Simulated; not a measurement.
# PN (built on the sites of a database entry of SbAs), mode at Γ of 544.9i cm⁻¹, pattern of space group no. 160: energy from the parent against largest atomic shift, fitted and tested on a withheld row

System: PN (built on the sites of a database entry of SbAs), mode at Γ of 544.9i cm⁻¹, pattern of space group no. 160, 1 P and 1 N in the cell. Cell as run: a = 3.046, b = 3.046, c = 3.046 Å, angles 60.0, 60.0, 60.0°, 2 atoms. From the study “PN (built on the sites of a database entry of SbAs): a soft mode frozen in”.

Method: DFT PBEsol, scalar-relativistic, plane waves, PAW. Settings shared by all rows: cutoff 420 eV, 12×12×12 k-mesh. Each path keeps the symmetry of its pattern, so a lower phase may lie along a pattern not tried. The starting cell was built on a prototype and not taken from a measurement, so the phase need not exist.

The table, with one value held back:

| largest atomic shift (Å) | energy from the parent (meV/atom) |
| --- | --- |
| 0 | 0.0 |
| 0.04 | -8.7 |
| 0.08 | -33.0 |
| 0.14 | -87.8 |
| 0.22 | -163.1 |
| 0.32 | -213.3 |
| 0.45 | ? |
| 0.6 | -28.9 |

Q: What energy from the parent should the row at largest atomic shift = 0.45 Å hold? Fit a suitable law to the other rows.

**Law.** Measured from the parent, where it is zero, the energy is expanded in even powers of the amplitude, as for a mode whose two signs are alike. In symbols, E = c2 u² + c4 u⁴ + c6 u⁶, with energy from the parent in meV/atom.

**Fit.** Least squares on 6 rows gives c2 = -4933.94, c4 = 33640.6 and c6 = -55995.3.

| largest atomic shift (Å) | computed | fit | computed − fit |
| --- | --- | --- | --- |
| 0.04 | -8.7 | -7.81 | -0.89 |
| 0.08 | -33.0 | -30.21 | -2.79 |
| 0.14 | -87.8 | -84.20 | -3.60 |
| 0.22 | -163.1 | -166.35 | 3.25 |
| 0.32 | -213.3 | -212.61 | -0.69 |
| 0.6 | -28.9 | -28.91 | 0.01 |

The quadratic term is negative, so the parent is unstable along this mode; the fit's minimum lies at u = 0.311 Å, 213 meV/atom down.

**Prediction.** At largest atomic shift = 0.45 Å the law predicts -84.62 meV/atom. The computed value is -172.7 meV/atom, 88.08 below the prediction (104.1 % of it). The row lies between fitted rows, so this is an interpolation. The miss is 38 times the rms residual of the fit, 2.33.

So the prediction fails: the law follows the fitted rows but not this one.

Measured cost of this study's runs, whether or not they are used above (PBEsol, PN, 2 atoms, cutoff 420 eV), all on 4 threads of Arm Neoverse V1, shared host:

| run | k-mesh | q-mesh | runs | wall time |
| --- | --- | --- | --- | --- |
| SCF | 9×9×9 | – | 1 | 0.51 s |
| cell relaxation | 9×9×9 | – | 1 | 2.4 s |
| cell relaxation | 12×12×12 | – | 4 | 1.9 s to 3.7 min each |
| DFPT phonons | 12×12×12 | – | 1 | 8.8 s |
| DFPT phonons | 12×12×12 | 4×4×4 | 1 | 3.6 min |
| SCF | 12×12×12 | – | 16 | 0.82 to 3.6 s each |
| cell relaxation | 10×10×6 | – | 1 | 15 s |
| DFPT phonons and Raman tensors | 10×10×6 | – | 1 | 2 min |

[Hosts, paths, dates, database ids (printed as entryN), source tags and the programs' standing remarks are cut or masked in the printed files.]
